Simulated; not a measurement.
# F on W(100): change of the work function, part 2 of 2

Wanted: Δφ(θ) for F/W(100), starting from the hollow site.

Plane-wave DFT, PBE, built-in PAW.

So far, work function, upper face (eV): step 2 (the clean slab) 4.14; step 3 (46 atoms, coverage 0.111 ML, cell 3x3) 4.33; step 4 (21 atoms, coverage 0.25 ML, cell 2x2) 4.20.

### Step 5. Adsorbate added, k-mesh 6×6×1, coverage 0.5 ML

System of this step: W10F (F/W(100)). The cell holds 22 atoms: 20 W and 2 F. Cell: a = 6.320 Å, b = 6.320 Å, c = 24.834 Å, α = 90.0°, β = 90.0°, γ = 90.0°. Vacuum lies along c.

input.yaml reads:

```yaml
crystal:
  lattice:
    - [6.32, 0.0, 0.0]
    - [0.0, 6.32, 0.0]
    - [0.0, 0.0, 24.8342063202]
  atoms:
    - { symbol: W, position: [0.0, 0.0, 0.3624033675] }
    - { symbol: W, position: [0.25, 0.25, 0.426025292] }
    - { symbol: W, position: [0.0, 0.0, 0.4896137372] }
    - { symbol: W, position: [0.25, 0.25, 0.5558376116] }
    - { symbol: W, position: [0.0, 0.0, 0.613436408] }
    - { symbol: W, position: [0.0, 0.5, 0.3624033675] }
    - { symbol: W, position: [0.25, 0.75, 0.426025292] }
    - { symbol: W, position: [0.0, 0.5, 0.4896137372] }
    - { symbol: W, position: [0.25, 0.75, 0.5558376116] }
    - { symbol: W, position: [0.0, 0.5, 0.613436408] }
    - { symbol: W, position: [0.5, 0.0, 0.3624033675] }
    - { symbol: W, position: [0.75, 0.25, 0.426025292] }
    - { symbol: W, position: [0.5, 0.0, 0.4896137372] }
    - { symbol: W, position: [0.75, 0.25, 0.5558376116] }
    - { symbol: W, position: [0.5, 0.0, 0.613436408] }
    - { symbol: W, position: [0.5, 0.5, 0.3624033675] }
    - { symbol: W, position: [0.75, 0.75, 0.426025292] }
    - { symbol: W, position: [0.5, 0.5, 0.4896137372] }
    - { symbol: W, position: [0.75, 0.75, 0.5558376116] }
    - { symbol: W, position: [0.5, 0.5, 0.613436408] }
    - { symbol: F, position: [0.25, 0.25, 0.6375966325] }
    - { symbol: F, position: [0.75, 0.75, 0.6375966325] }
kpoints:
  mp_grid: { grid: [6, 6, 1] }
hamiltonian:
  xc: pbe
scf:
  occupations: { method: fermi_dirac, width: 0.1 }
  convergence: { dr2_threshold: 1.0e-08 }
efield:
  axis: 3
  dipole_correction: true
  ramp_position: 0.97
  ramp_width: 0.06
relax:
  f_tol: 0.02
  max_steps: 60
  constraints: [{ sites: [0, 1, 5, 6, 10, 11, 15, 16] }]
output:
  dos: { projected: true, e_range: [-8, 4] }
  write_potential: true
  write_density: true
  volumetric_format: npy
  elf: true
```

Launch:

```console
$ dft run input.yaml --threads 4 --pin off --max-ram 16384MiB --backend cpu --events-out ev --progress --plain --runs-dir out
```

It took 8.1 min on 4 threads of Arm Neoverse V1, shared host; peak memory 4.2 GiB; 32 min of CPU time.

The steps of the relaxation:

```tsv
step	energy less that of the first step (eV)	largest force component (eV/Å)
1	0.0000	4.4215
2	-1.6011	3.1734
3	-2.8537	2.1557
4	-3.7032	1.2600
5	-4.0800	0.5050
6	-4.1577	0.0760
7	-4.1589	0.0063
```

The run keeps the 16 symmetry operations that it works with, so distortions that break them were not tested.

The atoms that moved most (Å):

```tsv
atom	dx	dy	dz	length
F21	0.000	0.000	0.928	0.928
F22	0.000	0.000	0.928	0.928
W4	0.000	0.000	-0.044	0.044
W19	0.000	0.000	-0.044	0.044
W20	0.000	0.000	0.024	0.024
W5	0.000	0.000	0.024	0.024
W15	0.000	0.000	0.024	0.024
W10	0.000	0.000	0.024	0.024
```

The relaxed structure:

```xyz
22
Lattice="6.3200 0.0000 0.0000 0.0000 6.3200 0.0000 0.0000 0.0000 24.8342" Properties=species:S:1:pos:R:3
W     0.0000    0.0000    9.0000
W     1.5800    1.5800   10.5800
W     0.0000    0.0000   12.1583
W     1.5800    1.5800   13.7601
W     0.0000    0.0000   15.2586
W     0.0000    3.1600    9.0000
W     1.5800    4.7400   10.5800
W     0.0000    3.1600   12.1583
W     1.5800    4.7400   13.8042
W     0.0000    3.1600   15.2586
W     3.1600    0.0000    9.0000
W     4.7400    1.5800   10.5800
W     3.1600    0.0000   12.1583
W     4.7400    1.5800   13.8042
W     3.1600    0.0000   15.2586
W     3.1600    3.1600    9.0000
W     4.7400    4.7400   10.5800
W     3.1600    3.1600   12.1583
W     4.7400    4.7400   13.7601
W     3.1600    3.1600   15.2586
F     1.5800    1.5800   16.7626
F     4.7400    4.7400   16.7626
```

The relaxation took 7 steps and lowered the energy by 4.2 eV; the largest force on the free atoms ends at 0.0063 eV/Å.

The covered face has 4.92 eV, +0.78 eV against the clean one; the bare back face has moved by +0.01 eV, a measure of how thin the slab is.

### Step 6. Adsorbate added, k-mesh 12×12×1, coverage 1 ML

System of this step: W5F (F/W(100)). The cell holds 6 atoms: 5 W and 1 F. Its edges and angles: a = 3.160 Å, b = 3.160 Å, c = 24.834 Å, α = 90.0°, β = 90.0°, γ = 90.0°. Vacuum lies along c.

input.yaml, the sections that differ from step 5:

```yaml
crystal:
  lattice:
    - [3.16, 0.0, 0.0]
    - [0.0, 3.16, 0.0]
    - [0.0, 0.0, 24.8342063202]
  atoms:
    - { symbol: W, position: [0.0, 0.0, 0.3624033675] }
    - { symbol: W, position: [0.5, 0.5, 0.426025292] }
    - { symbol: W, position: [0.0, 0.0, 0.4896137372] }
    - { symbol: W, position: [0.5, 0.5, 0.5558376116] }
    - { symbol: W, position: [0.0, 0.0, 0.613436408] }
    - { symbol: F, position: [0.5, 0.5, 0.6375966325] }
kpoints:
  mp_grid: { grid: [12, 12, 1] }
relax:
  f_tol: 0.02
  max_steps: 60
  constraints: [{ sites: [0, 1] }]
output:
  write_potential: true
  write_density: true
  volumetric_format: npy
# hamiltonian, scf, efield: as in step 5
```

Elapsed: 65 s, on 4 threads; peak memory 0.68 GiB; 4.2 min of CPU time.

Relaxation path:

```tsv
step	energy less that of the first step (eV)	largest force component (eV/Å)
1	0.0000	4.8142
2	-0.9672	3.1117
3	-1.6461	1.7089
4	-2.0059	0.9245
5	-2.1554	0.5170
6	-2.1920	0.0689
7	-2.1923	0.0084
```

The run keeps the 8 symmetry operations that it works with, so distortions that break them were not tested.

The atoms that moved most (Å):

```tsv
atom	dx	dy	dz	length
F6	0.000	0.000	0.889	0.889
W5	0.000	0.000	0.062	0.062
W4	0.000	0.000	-0.044	0.044
W3	0.000	0.000	0.009	0.009
```

The relaxed structure:

```cif
data_structure
_symmetry_space_group_name_H-M 'P 1'
_symmetry_Int_Tables_number 1
_cell_length_a 3.1600
_cell_length_b 3.1600
_cell_length_c 24.8342
_cell_angle_alpha 90.000
_cell_angle_beta 90.000
_cell_angle_gamma 90.000
_cell_volume 247.98
loop_
_atom_site_label
_atom_site_type_symbol
_atom_site_fract_x
_atom_site_fract_y
_atom_site_fract_z
_atom_site_occupancy
W1 W 0.00000 0.00000 0.36240 1
W2 W 0.50000 0.50000 0.42603 1
W3 W 0.00000 0.00000 0.48996 1
W4 W 0.50000 0.50000 0.55407 1
W5 W 0.00000 0.00000 0.61591 1
F6 F 0.50000 0.50000 0.67339 1
```

The relaxation took 7 steps and lowered the energy by 2.2 eV; the largest force on the free atoms ends at 0.0084 eV/Å.

The covered face has 6.27 eV, +2.13 eV against the clean one; the bare back face has moved by +0.01 eV, a measure of how thin the slab is.

### Step 7. Work function against coverage

This step: plane-wave DFT, PBE, built-in PAW; work function against coverage.

The runs are now put side by side.

This step gave:

```
work function of the clean face     : 4.140 eV
largest change of the work function : 2.132 eV
```

Work function of the covered face against coverage:

```tsv
coverage (adsorbates/nm²)	work function of the covered face (eV)
0.00	4.14
1.11	4.33
2.50	4.20
5.01	4.92
10.01	6.27
```

The dipole per adsorbate comes from the change of the cell's dipole. Coverage, by row:

```tsv
coverage (1/nm²)	coverage (ML)	work function (eV)	change (eV)	dipole per adsorbate, positive end outwards (debye)	mean height of the added atoms over the highest substrate atom (Å)
1.113	0.1111	4.328	0.1874	-0.491	0.8569
2.504	0.25	4.2	0.05996	-0.078	0.9091
5.007	0.5	4.924	0.7833	-0.408	1.504
10.01	1	6.272	2.132	-0.564	1.427
```

### Step 8. Summary of results

```
work function of the clean face                        : 4.14 eV
work function at 0.11 ML                               : 4.33 eV
work function at 0.25 ML                               : 4.20 eV
work function at 0.5 ML                                : 4.92 eV
work function at 1 ML                                  : 6.27 eV
dipole per adsorbate at 0.11 ML, positive end outwards : -0.49 D
```

What this shows: F raises the work function of W(100) at the lowest coverage, by 0.19 eV: the adsorbate layer has its negative end outwards. The slab has 5 layers, at the tabulated experimental lattice constant, one starting site was run, and quantum-size effects of a slab this thin can reach one or two tenths of an eV.

[Logs are printed without paths, hosts, clocks, repeated set-up lines and the standing remarks that a program may print on its own settings, such as how far it seeks lower states.]

[Hosts, paths, dates, database ids (printed as entryN), source tags and the programs' standing remarks are cut or masked in the printed files.]

[Maps of the electrostatic potential energy from the program leave out the sawtooth potential of an applied field or a dipole correction, so their vacuum need not be flat; planar profiles and work functions include it.]
